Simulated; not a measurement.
# A thicker film of AlN (110) from five thinner ones

In a field along its normal an insulating film takes a dipole p. Written as a length, p/(ε₀AE), it should grow by 1 − 1/ε for each ångström added.

**Method.** Plane waves with PAW datasets (the program's set soft_2), PBEsol; zincblende films relaxed at a bulk in-plane lattice constant near the measured one, then held in weak fields of both signs with a dipole correction (A is the cell's area, E the outer field).

| run | distance between the outer atoms (Å) | p/(ε₀AE) (Å) |
| --- | --- | --- |
| 5 units | 6.169 | 7.099 |
| 6 units | 7.715 | 8.312 |
| 8 units | 10.810 | 10.741 |
| 9 units | 12.357 | 11.955 |
| 12 units | 16.999 | 15.598 |
| 16 units | 23.189 | ? |

**Question.** What value belongs in the row marked “?”, and how far can the other rows tell?

A least-squares line through the 5 rows shown has slope 0.7848 and intercept 2.2573; no row lies more than 0.001 Å off it. That slope means ε = 1/(1 − 0.7848) = 4.65. At 23.189 it gives 0.7848 × 23.189 + 2.2573 = 20.456 Å, beyond the rows fitted. Rounding and scatter of the rows alone allow about ±0.002 Å there.

The run itself gives 20.455 Å: a miss of −0.001 Å, or 0.0 % of the value. The length is met to within 1 %, though ε is more sensitive than the length: the two thickest films give ε = 4.64.

Caveats: This is the electronic response alone. A unit is one step of the cut along the normal (a plane, a pair of planes or a cell), and the layers relax along it, away from their bulk spacing where the functional's lattice constant differs from the one held.

Measured cost of this study's runs, whether or not they are used above (PBEsol, AlN, k-mesh 8×6×1, cutoff 420 eV), all on 4 threads of Arm Neoverse V1, shared host:

| run | atoms | runs | wall time |
| --- | --- | --- | --- |
| relaxation of atoms | 10 | 3 | 18 to 25 s each |
| SCF | 10 | 3 | 6.8 to 8 s each |
| relaxation of atoms | 12 | 1 | 36 s |
| SCF | 12 | 3 | 9.4 to 11 s each |
| relaxation of atoms | 16 | 3 | 38 to 62 s each |
| SCF | 16 | 3 | 15 to 18 s each |
| relaxation of atoms | 18 | 1 | 79 s |
| SCF | 18 | 3 | 19 to 23 s each |
| relaxation of atoms | 24 | 3 | 79 s to 2.1 min each |
| SCF | 24 | 3 | 35 to 39 s each |
| relaxation of atoms | 32 | 1 | 3.9 min |
| SCF and DOS | 32 | 1 | 68 s |
| SCF | 32 | 2 | 73 to 75 s each |
